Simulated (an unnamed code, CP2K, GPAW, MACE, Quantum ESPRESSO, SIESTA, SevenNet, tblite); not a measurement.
**SIESTA runs on random packing of Li52Si48 (at. %) (94 atoms)**

How do the settings of SIESTA change the result for random packing of Li52Si48 (at. %) (94 atoms)? A plane-wave run serves as the yardstick.

Main program and level: SIESTA 5.4.2; the method is named at each step.

## Step 1: Set-up

The cell holds 94 atoms: 49 Li and 45 Si. Cell: a = 12.109 Å, b = 12.109 Å, c = 12.109 Å, α = 90.0°, β = 90.0°, γ = 90.0°. 94 atoms (49 Li, 45 Si) packed at random in a cube at 1.5 g/cm³ and pushed apart as soft spheres; a start for melting by ab initio MD, not an equilibrated structure. Then every atom was moved at random, 0.05 Å r.m.s. a Cartesian component.

The yardstick, on the same geometry:

```
method                 : Kohn-Sham DFT, PBE, PAW, plane waves (unnamed code); cutoff 420 eV, Γ point, fermi-dirac smearing of 0.05 eV; PAW set soft_2
r.m.s. force component : 0.9755 eV/Å
longest force          : 8.372 eV/Å
pressure               : 2.158 GPa
SCF cycles             : 9
time                   : 21 s on 4 threads of Arm Neoverse V1, shared host
CPU time               : 74 s
```

## Step 2: PBE, DZP, shift 0.01 Ry, mesh 300 Ry

Method: Kohn-Sham DFT, PBE, PseudoDojo 0.4.1 norm-conserving pseudopotentials (converted to PSML), numerical atomic orbitals (DZP), diagonalisation.

The .psml files are PseudoDojo norm-conserving potentials that we converted to this format, checked against plane waves on the same files for H, C, O, Si, Ge and Ca alone.

The input, input.fdf:

```
SystemLabel cell
NumberOfAtoms 94
NumberOfSpecies 2
%block ChemicalSpeciesLabel
  1 3 Li
  2 14 Si
%endblock ChemicalSpeciesLabel
LatticeConstant 1.0 Ang
%block LatticeVectors
  12.10910 0.00000 0.00000
  0.00000 12.10910 0.00000
  0.00000 0.00000 12.10910
%endblock LatticeVectors
PAO.BasisSize DZP
PAO.EnergyShift 0.01 Ry
PAO.Polarization.NonPerturbative T
XC.Functional GGA
XC.Authors PBE
MeshCutoff 300 Ry
%block kgrid_Monkhorst_Pack
  1 0 0 0.0
  0 1 0 0.0
  0 0 1 0.0
%endblock kgrid_Monkhorst_Pack
SolutionMethod diagon
OccupationFunction FD
ElectronicTemperature 580 K
SCF.Mixer.Method Pulay
SCF.Mixer.Weight 0.05
SCF.Mixer.History 8
SCF.Mix Hamiltonian
MaxSCFIterations 300
SCF.DM.Tolerance 1e-04
SCF.H.Tolerance 1.0e-3 eV
WriteForces T
Write.HirshfeldPop T
Write.VoronoiPop T
Write.DM F
Write.H F
XML.Write F
AtomicCoordinatesFormat Fractional
%block AtomicCoordinatesAndAtomicSpecies
  0.50602 0.84111 0.97862 1
  0.81145 0.58231 0.37229 1
  0.54227 0.28813 0.94192 1
  0.07074 0.72936 0.03728 1
  0.42876 0.21769 0.27234 1
  0.56099 0.40688 0.65577 1
  0.46433 0.96132 0.65571 1
  0.99574 0.23137 0.02001 1
  0.27125 0.19712 0.66543 1
  0.04213 0.56186 0.17803 1
  0.04558 0.00084 0.41685 1
  0.78711 0.20501 0.05212 1
  0.67417 0.88870 0.11731 1
  0.95419 0.24741 0.21607 1
  0.57266 0.09622 0.02462 1
  0.12148 0.12670 0.24519 1
  0.43272 0.80230 0.43667 1
  0.33504 0.27733 0.98377 1
  0.87249 0.49282 0.84891 1
  0.76359 0.30596 0.26336 1
  0.84165 0.07845 0.29011 1
  0.69178 0.70371 0.48802 1
  0.34591 0.09642 0.41573 1
  0.45344 0.56773 0.58944 1
  0.27187 0.86926 0.04492 1
  0.33277 0.58980 0.42928 1
  0.86070 0.53744 0.64748 1
  0.78451 0.40565 0.01272 1
  0.24701 0.71892 0.18764 1
  0.29949 0.06735 0.21426 1
  0.06556 0.93409 0.93850 1
  0.02227 0.99305 0.74000 1
  0.91423 0.75612 0.34175 1
  0.40059 0.41659 0.33329 1
  0.06146 0.41718 0.97734 1
  0.88654 0.29203 0.83505 1
  0.88107 0.04859 0.53908 1
  0.23377 0.75742 0.47511 1
  0.61783 0.18377 0.36238 1
  0.64940 0.53385 0.94733 1
  0.69696 0.98079 0.45196 1
  0.75658 0.06530 0.85030 1
  0.43157 0.52128 0.14206 1
  0.32905 0.38846 0.70366 1
  0.67773 0.23690 0.66576 1
  0.90168 0.29692 0.43515 1
  0.66255 0.64293 0.24038 1
  0.15495 0.79917 0.74116 1
  0.74041 0.39950 0.51460 1
  0.15487 0.30900 0.14162 2
  0.43410 0.53869 0.78088 2
  0.58633 0.69259 0.84917 2
  0.08086 0.22365 0.41350 2
  0.95812 0.45971 0.37168 2
  0.58162 0.85456 0.53817 2
  0.46973 0.28469 0.53535 2
[... 34 atom lines left out ...]
  0.01066 0.97072 0.12458 2
  0.13438 0.11652 0.88102 2
  0.14294 0.32477 0.78448 2
  0.28202 0.45124 0.03735 2
%endblock AtomicCoordinatesAndAtomicSpecies
```

Command:

```sh
$ OMP_NUM_THREADS=1 mpirun -np 2 siesta < input.fdf > output.txt
```

Output:

```text
Version         : 5.4.2
reinit: System Name:
reinit: System Label: cell
initatom: Reading input for the pseudopotentials and atomic orbitals ----------
Species number:   1 Atomic number:    3 Label: Li
Species number:   2 Atomic number:   14 Label: Si
Ground state valence configuration (from tables):   2s01  2p00  3d00  4f00
Ground state valence configuration (from tables):   3s02  3p02  3d00  4f00
---- Processing specs for species: Li
GGA--PBE XC_GGA_X_PBE--XC_GGA_C_PBE pb
Semicore shell(s) with  2 electrons included in the valence for Li
---- Processing specs for species: Si
GGA--PBE XC_GGA_X_PBE--XC_GGA_C_PBE pb
Semicore shell(s): 1s
Li pseudopotential only contains V_ls up to l=1 -- lmxkb reset.
Si pseudopotential only contains V_ls up to l=2 -- lmxkb reset.
Using PAO.SplitTailNorm
%block ChemicalSpeciesLabel
    1    3 Li                      # Species index, atomic number, species label
    2   14 Si                      # Species index, atomic number, species label
%endblock ChemicalSpeciesLabel
%block PAO.Basis                 # Define Basis set
Li                    3                    # Species label, number of l-shells
 n=1   0   1                         # n, l, Nzeta
   2.447
   1.000
 n=2   0   2                         # n, l, Nzeta
   8.986      6.783
   1.000      1.000
 n=2   1   1                         # n, l, Nzeta
   8.986
   1.000
Si                    3                    # Species label, number of l-shells
 n=3   0   2                         # n, l, Nzeta
   5.392      3.847
   1.000      1.000
 n=3   1   2                         # n, l, Nzeta
   6.844      4.952
   1.000      1.000
 n=3   2   1                         # n, l, Nzeta
   6.844
   1.000
%endblock PAO.Basis
coor:   Atomic-coordinates input format  =     Fractional
siesta: System type = bulk
initatomlists: Number of atoms, orbitals, and projectors:     94   879  1202
siesta: ******************** Simulation parameters ****************************
Total number of electrons:   327.000000
Total ionic charge:   327.000000
 Kpoints in:            1 . Kpoints trimmed:            1
siesta: k-grid: Number of k-points = 1
siesta: k-points from Monkhorst-Pack grid
siesta: k-cutoff (effective) =     6.055 Ang
siesta: k-point supercell and displacements
siesta: k-grid:     1     0     0      0.000
siesta: k-grid:     0     1     0      0.000
siesta: k-grid:     0     0     1      0.000
                     ====================================
                        Single-point calculation
                     ====================================
outcell: Unit cell vectors (Ang):
       12.109100    0.000000    0.000000
        0.000000   12.109100    0.000000
        0.000000    0.000000   12.109100
outcell: Cell vector modules (Ang)   :   12.109100   12.109100   12.109100
outcell: Cell angles (23,13,12) (deg):     90.0000     90.0000     90.0000
outcell: Cell volume (Ang**3)        :   1775.5610
Gamma-point calculation with multiply-connected orbital pairs
Gamma-point calculation with multiply-connected orbital pairs
Folding of H and S implicitly performed
Folding of H and S implicitly performed
new_DM -- step:     1
Initializing Density Matrix...
Attempting to read DM from file... Failed...
DM filled with atomic data:
InitMesh: MESH = 128 x 128 x 128 = 2097152
InitMesh: Mesh cutoff (required, used) =   300.000   308.815 Ry
stepf: Fermi-Dirac step function
        iscf     Eharris(eV)        E_KS(eV)     FreeEng(eV)     dDmax    Ef(eV) dHmax(eV)
   scf:    1   -14450.139642   -14694.904673   -14695.186094  1.616154 -5.508498 10.969472
   scf:    2   -14733.723854   -14719.471656   -14719.748537  0.065663 -5.513666  4.368186
   scf:    3   -14729.286141   -14725.743110   -14726.022159  0.040602 -5.516119  2.338804
   scf:    4   -14729.976039   -14728.164707   -14728.452340  0.022594 -5.514720  1.667148
   scf:    5   -14730.048729   -14729.239972   -14729.536295  0.020262 -5.515356  0.988010
   scf:    6   -14730.145986   -14729.773054   -14730.077083  0.018733 -5.519561  0.595327
[...]
scf:   21   -14729.964400   -14729.964384   -14730.281172  0.000041 -5.532429  0.001551
   scf:   22   -14729.964408   -14729.964396   -14730.281173  0.000025 -5.532416  0.001111
   scf:   23   -14729.964428   -14729.964412   -14730.281173  0.000034 -5.532395  0.000774
SCF Convergence by DM+H criterion
max |DM_out - DM_in|         :     0.0000338321
max |H_out - H_in|      (eV) :     0.0007740544
SCF cycle converged after 23 iterations
Using DM_out to compute the final energy and forces
siesta: E_KS(eV) =           -14729.9644
siesta: E_KS - E_eggbox =    -14729.9644
siesta: Atomic forces (eV/Ang):
     1   -0.668402    0.249482   -0.650393
     2   -0.064750    0.240164    0.564654
     3    0.061720    0.324228   -0.710584
     4   -0.622748    0.079997   -0.622357
     5    0.033541    0.056014   -0.340811
     6   -0.124512    0.450654    0.604286
[...]
92    1.281181    0.672600   -0.825463
    93   -0.834242   -1.161809    3.092101
    94   -1.838057    0.217256    0.248421
----------------------------------------
   Tot   -0.000488    0.002041   -0.001472
----------------------------------------
   Max    7.853798
   Res    1.097139    sqrt( Sum f_i^2 / 3N )
----------------------------------------
   Max    7.853798    constrained
Stress tensor Voigt[x,y,z,yz,xz,xy] (kbar):      -26.05      -41.01      -37.25        2.06        3.27       -8.32
(Free)E + p*V (eV/cell)   -14691.7531
Target enthalpy (eV/cell)   -14730.2812
siesta: Program's energy decomposition (eV):
siesta: Ebs     =     -7346.962292
siesta: Eions   =     17535.611063
siesta: Ena     =      3416.201517
siesta: Ekin    =      8785.734070
siesta: Enl     =     -5438.788516
siesta: DEna    =       136.083431
siesta: DUscf   =         7.802374
siesta: Ex      =     -3750.700422
siesta: Ec      =      -350.685803
siesta: Exc     =     -4101.386226
siesta: Eharris =    -14729.964428
siesta: Etot    =    -14729.964412
siesta: FreeEng =    -14730.281173
siesta: Final energy (eV):
siesta:  Band Struct. =   -7346.962292
siesta:       Kinetic =    8785.734070
siesta:       Hartree =    3111.105137
siesta:         Exch. =   -3750.700422
siesta:         Corr. =    -350.685803
siesta:   Exch.-corr. =   -4101.386226
siesta:  Ion-electron =  -17535.889471
siesta:       Ion-ion =   -4989.527922
siesta:         Total =  -14729.964412
siesta:         Fermi =      -5.532395
siesta: Stress tensor (static) (eV/Ang**3):
siesta:    -0.016256   -0.005194    0.002043
siesta:    -0.005194   -0.025593    0.001287
siesta:     0.002043    0.001286   -0.023248
siesta: Cell volume =       1775.561000 Ang**3
siesta: Pressure (static):
siesta:                Solid            Molecule  Units
siesta:           0.00023633          0.00007902  Ry/Bohr**3
siesta:           0.02169911          0.00725528  eV/Ang**3
siesta:          34.76581152         11.62424136  kBar
    Orbital volume contribution        =         101.550573 eV
    (Free)E + p_basis*V_orbitals       =      -14628.730600 eV
    (Free)Eharris+ p_basis*V_orbitals  =      -14628.730615 eV
Hirshfeld Atomic Populations:
Atom #   charge [q] valence [e]  Species
     1    -0.047488    3.047488  Li
     2    -0.000860    3.000860  Li
     3     0.070372    2.929628  Li
     4     0.014178    2.985822  Li
     5     0.027546    2.972454  Li
     6    -0.017329    3.017329  Li
[...]
50     0.039278    3.960722  Si
    51    -0.016388    4.016388  Si
    52    -0.016288    4.016288  Si
    53     0.018669    3.981331  Si
    54    -0.022989    4.022989  Si
    55    -0.064742    4.064742  Si
[...]
--------------------
 Total    -0.000001
Voronoi Atomic Populations:
Atom #   charge [q] valence [e]  Species
[...]
47    -0.110049    3.110049  Li
    48    -0.054789    3.054789  Li
    49     0.072906    2.927094  Li
[...]
92     0.073623    3.926377  Si
    93     0.069697    3.930303  Si
    94    -0.004544    4.004544  Si
--------------------
 Total    -0.000001
```

Banners, paths, timers and routine set-up lines are dropped from the logs unmarked, and long logs keep their key lines alone; longer cuts are marked.

Numbers from this run, and their distance from the reference:

| Property | Result |
| --- | --- |
| r.m.s. force component | 1.097 eV/Å |
| r.m.s. difference of force components | 175.8 meV/Å |
| longest difference of force vectors | 924 meV/Å |
| force difference over r.m.s. force | 18.02 % |
| slope of forces against the reference's | 1.116 |
| correlation of force components | 0.9925 |
| pressure | 3.477 GPa |
| pressure difference | 1.319 GPa |

Length of the force difference by element (eV/Å):

| element | atoms | mean | most |
| --- | --- | --- | --- |
| Li | 49 | 0.077 | 0.16 |
| Si | 45 | 0.37 | 0.92 |

Local excerpt of 9 atoms (numbers count through the whole input) about Si60, which bears the longest force; x, y, z are measured from there.

```csv
atom,x,y,z,distance (Å),Hirshfeld charge (e),Fx,Fy,Fz (eV/Å)
Si60,0.00,0.00,0.00,0.00,0.03,-7.85,0.20,4.75
Si90,1.27,-0.79,-1.28,1.97,-0.02,5.60,-2.38,-4.36
Si75,1.13,1.63,-0.53,2.06,0.00,2.35,4.23,-1.79
Si52,-1.52,-1.16,1.28,2.31,-0.02,0.30,-0.28,0.03
Si89,1.00,-1.24,2.16,2.68,0.01,-2.08,-0.22,-0.01
Si77,2.22,0.68,1.43,2.72,0.03,0.36,2.31,0.77
Si71,-1.49,1.95,1.20,2.73,0.00,-0.21,-0.10,-0.63
Si63,-0.16,-3.03,-0.08,3.03,-0.02,-1.55,-0.40,0.59
Si55,-1.58,0.80,-2.48,3.05,-0.06,0.32,0.02,1.27
```

Forces lie 18 % from the reference's.

The difference per atom is largest on Si (0.37 eV/Å on average, against 0.077 on Li).

## Step 3: LDA, DZP, shift 0.01 Ry, mesh 300 Ry

Method: Kohn-Sham DFT, LDA, PseudoDojo 0.4.1 norm-conserving pseudopotentials (converted to PSML), numerical atomic orbitals (DZP), diagonalisation.

The pseudopotential files are exchanged too: the .psml files are now those for LDA.

Changes to input.fdf since step 2:

```diff
@@ -16,4 +16,4 @@
 PAO.Polarization.NonPerturbative T
-XC.Functional GGA
-XC.Authors PBE
+XC.Functional LDA
+XC.Authors PW92
 MeshCutoff 300 Ry
```

Output:

```text
Version         : 5.4.2
reinit: System Name:
reinit: System Label: cell
initatom: Reading input for the pseudopotentials and atomic orbitals ----------
Species number:   1 Atomic number:    3 Label: Li
Species number:   2 Atomic number:   14 Label: Si
Ground state valence configuration (from tables):   2s01  2p00  3d00  4f00
Ground state valence configuration (from tables):   3s02  3p02  3d00  4f00
---- Processing specs for species: Li
LDA--PW92 XC_LDA_X--XC_LDA_C_PW pw
Semicore shell(s) with  2 electrons included in the valence for Li
---- Processing specs for species: Si
LDA--PW92 XC_LDA_X--XC_LDA_C_PW pw
Semicore shell(s): 1s
Li pseudopotential only contains V_ls up to l=1 -- lmxkb reset.
Si pseudopotential only contains V_ls up to l=2 -- lmxkb reset.
Using PAO.SplitTailNorm
[... lines left out ...]
Total number of electrons:   327.000000
[... lines left out ...]
stepf: Fermi-Dirac step function
        iscf     Eharris(eV)        E_KS(eV)     FreeEng(eV)     dDmax    Ef(eV) dHmax(eV)
[... lines left out ...]
SCF Convergence by DM+H criterion
[... lines left out ...]
SCF cycle converged after 22 iterations
[... lines left out ...]
   Max    7.449521
[... lines left out ...]
   Max    7.449521    constrained
Stress tensor Voigt[x,y,z,yz,xz,xy] (kbar):       -4.40      -18.53      -14.66        2.13        3.13       -8.25
[... lines left out ...]
siesta: DEna    =       152.570958
siesta: DUscf   =         7.872633
siesta: Ex      =     -3475.979300
siesta: Ec      =      -503.480401
siesta: Exc     =     -3979.459701
siesta: Eharris =    -14652.751041
siesta: Etot    =    -14652.751031
siesta: FreeEng =    -14653.070897
siesta: Final energy (eV):
siesta:  Band Struct. =   -7327.819163
siesta:       Kinetic =    8689.766557
siesta:       Hartree =    3086.087190
siesta:         Exch. =   -3475.979300
siesta:         Corr. =    -503.480401
siesta:   Exch.-corr. =   -3979.459701
siesta:  Ion-electron =  -17477.301739
siesta:       Ion-ion =   -4971.843338
siesta:         Total =  -14652.751031
siesta:         Fermi =      -5.763715
siesta: Stress tensor (static) (eV/Ang**3):
siesta:    -0.002744   -0.005149    0.001952
siesta:    -0.005149   -0.011563    0.001327
siesta:     0.001952    0.001327   -0.009153
siesta: Cell volume =       1775.561000 Ang**3
siesta: Pressure (static):
siesta:                Solid            Molecule  Units
siesta:           0.00008517         -0.00007189  Ry/Bohr**3
siesta:           0.00781989         -0.00660095  eV/Ang**3
siesta:          12.52884974        -10.57588408  kBar
    Orbital volume contribution        =         102.552394 eV
    (Free)E + p_basis*V_orbitals       =      -14550.518503 eV
    (Free)Eharris+ p_basis*V_orbitals  =      -14550.518514 eV
Hirshfeld Atomic Populations:
Atom #   charge [q] valence [e]  Species
     1    -0.049310    3.049310  Li
     2    -0.003397    3.003397  Li
     3     0.068531    2.931469  Li
[...]
50     0.041662    3.958338  Si
    51    -0.015668    4.015668  Si
    52    -0.015992    4.015992  Si
[...]
--------------------
 Total    -0.000020
Voronoi Atomic Populations:
Atom #   charge [q] valence [e]  Species
[...]
48    -0.060469    3.060469  Li
    49     0.071522    2.928478  Li
[...]
93     0.072326    3.927674  Si
    94     0.001203    3.998797  Si
--------------------
 Total    -0.000020
```

Against the reference:

```yaml
r_m_s_force_component: 1.028 eV/Å
r_m_s_difference_of_force_components: 107.9 meV/Å
longest_difference_of_force_vectors: 564.5 meV/Å
force_difference_over_r_m_s_force: 11.07 %
slope_of_forces_against_the_reference_s: 1.049
correlation_of_force_components: 0.9956
pressure: 1.253 GPa
pressure_difference: -0.9049 GPa
```

Against the first run (18 %), the force difference from the reference is 11 %; another functional landing nearer a PBE reference means that errors partly cancel.

The difference per atom is largest on Si (0.23 eV/Å on average, against 0.037 on Li).

(Part 1 of 2 ends here.)

[Also dropped from logs without a mark: logging warnings of Python, and SIESTA's first energy breakdown and zero terms.]

[Logs are printed without paths, hosts, clocks, repeated set-up lines and the standing remarks that a program may print on its own settings, such as how far it seeks lower states.]

[Hosts, paths, dates, database ids (printed as entryN), source tags and the programs' standing remarks are cut or masked in the printed files.]

[In the cut log the line «Semicore shell(s)» belongs to another species than the heading above it.]

[This study's Quantum ESPRESSO runs used version 7.5.]
